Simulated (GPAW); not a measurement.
# Work function of 1T-VS2 monolayer at several levels, part 2 of 2

Wanted: work functions and dipole of 1T-VS2 monolayer, with the cost of each level.

GPAW 26.7.0; GPAW, PAW setups; layer in a repeated cell with vacuum, relaxation of atoms and in-plane cell (the session's first sound run).

So far, upper work function (eV): step 3 (the slab's potential, PBE, GPAW) 5.53; step 4 (self-consistent run: xc = "RPBE") 5.43; step 5 (self-consistent run: xc = "vdW-DF2", GPAW, PAW setups, GPAW) 5.89; step 6 (self-consistent run: xc = "LDA") 5.78; step 7 (OptPBE vdW: xc = "optPBE-vdW", GPAW, PAW setups, GPAW) 5.76.

## 8. Self-consistent run: xc = "revPBE"

Level of this step: GPAW, PAW setups; slab in vacuum (GPAW).

The same geometry under revPBE, to see how far the functional moves the levels against the vacuum.

Contents of run.py:

```python
import json
import numpy as np
from ase import Atoms
from gpaw import GPAW, PW

slab = Atoms(
    ['S', 'V', 'S'],
    positions=[
        [1.59560, 0.92122, 9.00000],
        [-0.00000, -0.00000, 10.47235],
        [0.00000, 1.84243, 11.94468]],
    cell=[[3.19119, 0.0, 0.0], [-1.5956, 2.76365, 0.0], [0.0, 0.0, 20.9447]],
    pbc=[True, True, False],
    magmoms=[0.0, 1.0, 0.0])

slab.calc = GPAW(mode=PW(400), xc='revPBE', kpts={'size': (12, 12, 1), 'gamma': True},
                 occupations={'name': 'fermi-dirac', 'width': 0.05}, nbands='160%',
                 convergence={'density': 1e-05}, maxiter=200,
                 poissonsolver={'dipolelayer': 'xy'},
                 symmetry={'tolerance': 1e-3}, txt='slab.txt')
result = {}
energy = slab.get_potential_energy()
fermi = slab.calc.get_fermi_level()
v = slab.calc.get_electrostatic_potential().mean((0, 1)) - fermi
n = slab.calc.get_pseudo_density().mean((0, 1))
L = slab.cell[2, 2]
z = np.arange(len(v)) * L / len(v)
low, high = slab.positions[:, 2].min(), slab.positions[:, 2].max()
below, above = np.interp([low - 6.8, high + 6.8], z, v)
slopes = [np.interp(x, z, np.gradient(v, z)) for x in (low - 6.8, high + 6.8)]
eps = np.array([[slab.calc.get_eigenvalues(k, s) for k in range(len(slab.calc.get_ibz_k_points()))]
                for s in range(slab.calc.get_number_of_spins())]) - fermi
top, bottom = eps[eps < 0].max(), eps[eps > 0].min()
dipole = slab.get_dipole_moment()[2]
print(f'energy {energy:.4f} eV, Fermi level {fermi:.4f} eV, dipole {dipole:.5f} e A')
print(f'potential 6.8 A off the faces, from the Fermi level: lower {below:.4f} eV, upper {above:.4f} eV')
print(f'slope of the potential there: lower {slopes[0]:.5f}, upper {slopes[1]:.5f} eV/A')
print(f'nearest levels on the mesh: {top:.4f} and {bottom:.4f} eV')
print('magnetic moment', round(slab.get_magnetic_moment(), 3))
result.update(energy=energy, fermi=fermi, dipole=dipole, below=below, above=above, slopes=slopes, edges=[top, bottom],
              z=z.tolist(), v=v.tolist(), n=n.tolist(), positions=slab.positions.tolist(),
              forces=slab.get_forces(apply_constraint=False).tolist(), moments=slab.get_magnetic_moments().tolist())
json.dump(result, open('result.json', 'w'))
```

On the command line:

```
> OMP_NUM_THREADS=1 OPENBLAS_NUM_THREADS=1 python run.py
```

The log of the run:

```text
energy -18.2669 eV, Fermi level -1.9998 eV, dipole -0.00013 e A
potential 6.8 A off the faces, from the Fermi level: lower 5.4265 eV, upper 5.4292 eV
slope of the potential there: lower 0.00002, upper -0.00002 eV/A
nearest levels on the mesh: -0.0075 and 0.0017 eV
magnetic moment 0.496
```

Wall time 34 s (1 thread of INTEL XEON PLATINUM 8581C at 2.30GHz (Emerald Rapids), shared host); peak memory 0.24 GiB.

This step gave:

```
levels nearest the Fermi level on the mesh : -0.007507, 0.001692 eV from the Fermi level
upper work function                        : 5.429 eV
lower work function                        : 5.427 eV
site moments                               : -0.02990, 0.5034, -0.02990 μB
sum of the site moments                    : 0.4436 μB
```

Table of electrostatic potential energy of an electron (without an applied field's), less the Fermi level, planar mean by z:

| z (Å) | electrostatic potential energy of an electron (without an applied field's), less the Fermi level, planar mean (eV) |
| --- | --- |
| 0 | 5.43 |
| 1 | 5.43 |
| 2 | 5.43 |
| 3 | 5.43 |
| 4 | 5.43 |
| 5 | 5.43 |
| 6 | 5.42 |
| 7 | 5.34 |
| 8 | 3.30 |
| 9 | -18.6 |
| 10 | -8.21 |
| 11 | -7.29 |
| 12 | -18.1 |
| 13 | 3.63 |
| 14 | 5.35 |
| 15 | 5.43 |
| 16 | 5.43 |
| 17 | 5.43 |
| 18 | 5.43 |
| 19 | 5.43 |
| 20 | 5.43 |

The upper face's work function is 5.429 eV, against 5.526 eV in the first plane-wave PBE run at this geometry.

## 9. Real-space grid: mode = "fd"

A real-space grid is a second complete basis, so it checks the plane-wave result.

run.py, as its differences from that of step 8:

```diff
@@ -3,3 +3,3 @@
 from ase import Atoms
-from gpaw import GPAW, PW
+from gpaw import GPAW
 
@@ -15,3 +15,3 @@
 
-slab.calc = GPAW(mode=PW(400), xc='revPBE', kpts={'size': (12, 12, 1), 'gamma': True},
+slab.calc = GPAW(mode='fd', h=0.18, xc='PBE', kpts={'size': (12, 12, 1), 'gamma': True},
                  occupations={'name': 'fermi-dirac', 'width': 0.05}, nbands='160%',
```

The log of the run:

```text
energy -19.2103 eV, Fermi level -5.5244 eV, dipole -0.00014 e A
potential 6.8 A off the faces, from the Fermi level: lower 5.5231 eV, upper 5.5257 eV
slope of the potential there: lower -0.00000, upper 0.00000 eV/A
nearest levels on the mesh: -0.0695 and 0.0032 eV
magnetic moment 0.352
```

The job ended after 4.1 min (1 thread; peak memory 0.65 GiB).

This step gave:

```
dipole along the normal                    : -1.36e-4 e·Å
levels nearest the Fermi level on the mesh : -0.06951, 0.003218 eV from the Fermi level
upper work function                        : 5.526 eV
lower work function                        : 5.523 eV
site moments                               : -0.02207, 0.3611, -0.02207 μB
sum of the site moments                    : 0.3169 μB
```

The upper face's work function is 5.526 eV, against 5.526 eV in the first plane-wave PBE run at this geometry.

## 10. Atomic orbitals: mode = "lcao"

Atom-centred orbitals end a few angstrom from the surface, which tests how much the density's tail matters.

run.py, as its differences from that of step 9:

```diff
@@ -15,4 +15,4 @@
 
-slab.calc = GPAW(mode='fd', h=0.18, xc='PBE', kpts={'size': (12, 12, 1), 'gamma': True},
-                 occupations={'name': 'fermi-dirac', 'width': 0.05}, nbands='160%',
+slab.calc = GPAW(mode='lcao', basis='dzp', h=0.18, xc='PBE', kpts={'size': (12, 12, 1), 'gamma': True},
+                 occupations={'name': 'fermi-dirac', 'width': 0.05}, nbands='120%',
                  convergence={'density': 1e-05}, maxiter=200,
```

The log of the run:

```text
energy -18.4618 eV, Fermi level -5.4776 eV, dipole -0.00014 e A
potential 6.8 A off the faces, from the Fermi level: lower 5.4762 eV, upper 5.4789 eV
slope of the potential there: lower 0.00000, upper 0.00000 eV/A
nearest levels on the mesh: -0.0692 and 0.0201 eV
magnetic moment 0.362
```

The job ended after 3.8 min (1 thread; peak memory 0.28 GiB).

This step gave:

```
levels nearest the Fermi level on the mesh : -0.06921, 0.02009 eV from the Fermi level
upper work function                        : 5.479 eV
lower work function                        : 5.476 eV
site moments                               : -0.02273, 0.3720, -0.02273 μB
sum of the site moments                    : 0.3265 μB
```

Electrostatic potential energy of an electron (without an applied field's), less the Fermi level, planar mean against z:

```
z (Å)  electrostatic potential energy of an electron (without an applied field's), less the Fermi level, planar mean (eV)
  0.0                                                                                                                5.48
  0.5                                                                                                                5.48
  1.0                                                                                                                5.48
  1.5                                                                                                                5.48
  2.0                                                                                                                5.48
  2.5                                                                                                                5.48
  3.0                                                                                                                5.48
  3.5                                                                                                                5.48
  4.0                                                                                                                5.48
  4.5                                                                                                                5.48
  5.0                                                                                                                5.48
  5.5                                                                                                                5.48
  6.0                                                                                                                5.48
  6.5                                                                                                                5.47
  7.0                                                                                                                5.42
  7.5                                                                                                                5.10
  8.0                                                                                                                3.37
  8.5                                                                                                               -4.31
  9.0                                                                                                               -18.6
  9.5                                                                                                               -7.45
 10.0                                                                                                               -8.21
 10.5                                                                                                               -14.9
 11.0                                                                                                               -7.31
 11.5                                                                                                               -8.56
 12.0                                                                                                               -18.3
 12.5                                                                                                               -2.91
 13.0                                                                                                                3.74
 13.5                                                                                                                5.17
 14.0                                                                                                                5.43
 14.5                                                                                                                5.47
 15.0                                                                                                                5.48
 15.5                                                                                                                5.48
 16.0                                                                                                                5.48
 16.5                                                                                                                5.48
 17.0                                                                                                                5.48
 17.5                                                                                                                5.48
 18.0                                                                                                                5.48
 18.5                                                                                                                5.48
 19.0                                                                                                                5.48
 19.5                                                                                                                5.48
 20.0                                                                                                                5.48
 20.5                                                                                                                5.48
```

The upper face's work function is 5.479 eV, against 5.526 eV in the first plane-wave PBE run at this geometry.

## 11. The ladder

Times are for 1 thread of INTEL XEON PLATINUM 8581C at 2.30GHz (Emerald Rapids), shared host. Results by setting:

```csv
no.,run,upper work function (eV),lower work function (eV),time,memory (GiB)
1,pw,5.526,5.523,37 s,0.24
2,RPBE,5.430,5.427,32 s,0.24
3,vdW DF2,5.892,5.889,45 s,0.36
4,LDA,5.777,5.774,31 s,0.23
5,optPBE vdW,5.757,5.754,50 s,0.36
6,revPBE,5.429,5.427,34 s,0.24
7,fd,5.526,5.523,4.1 min,0.65
8,lcao,5.479,5.476,3.8 min,0.28
```

## 12. Side by side

Results and costs are gathered.

This step: comparison of work functions, dipole and cost (GPAW 26.7.0).

Ladder, by row:

```csv
step,code,"work function, upper (eV)","work function, lower (eV)",dipole (e Å),wall time (s),peak memory (GiB),threads
pw,GPAW,5.526,5.523,-1.32e-4,36.74,0.24,1
RPBE,GPAW,5.43,5.427,-1.32e-4,32.25,0.24,1
vdW-DF2,GPAW,5.892,5.889,-1.33e-4,45.24,0.36,1
LDA,GPAW,5.777,5.774,-1.32e-4,30.74,0.23,1
optPBE-vdW,GPAW,5.757,5.754,-1.32e-4,49.7,0.36,1
revPBE,GPAW,5.429,5.427,-1.32e-4,33.71,0.24,1
fd,GPAW,5.526,5.523,-1.36e-4,243.8,0.65,1
lcao,GPAW,5.479,5.476,-1.36e-4,230.5,0.28,1
```

## 13. Summary of results

| Property | Result |
| --- | --- |
| work function, both faces | 5.53 eV |
| dipole along the normal | -1.3e-4 e Å |

**Reading.** With plane waves and PBE the work function is 5.53 eV on the upper face and 5.52 eV on the lower. Over the sound runs of the table the upper face's work function spans 5.429 (revPBE) to 5.892 eV (vdW-DF2). One magnetic start was tried; another order may lie lower. The layer's cell and atoms come from the relaxation; spin-orbit coupling and temperature are left out.

[Logs are printed without paths, hosts, clocks, repeated set-up lines and the standing remarks that a program may print on its own settings, such as how far it seeks lower states.]

[Hosts, paths, dates, database ids (printed as entryN), source tags and the programs' standing remarks are cut or masked in the printed files.]
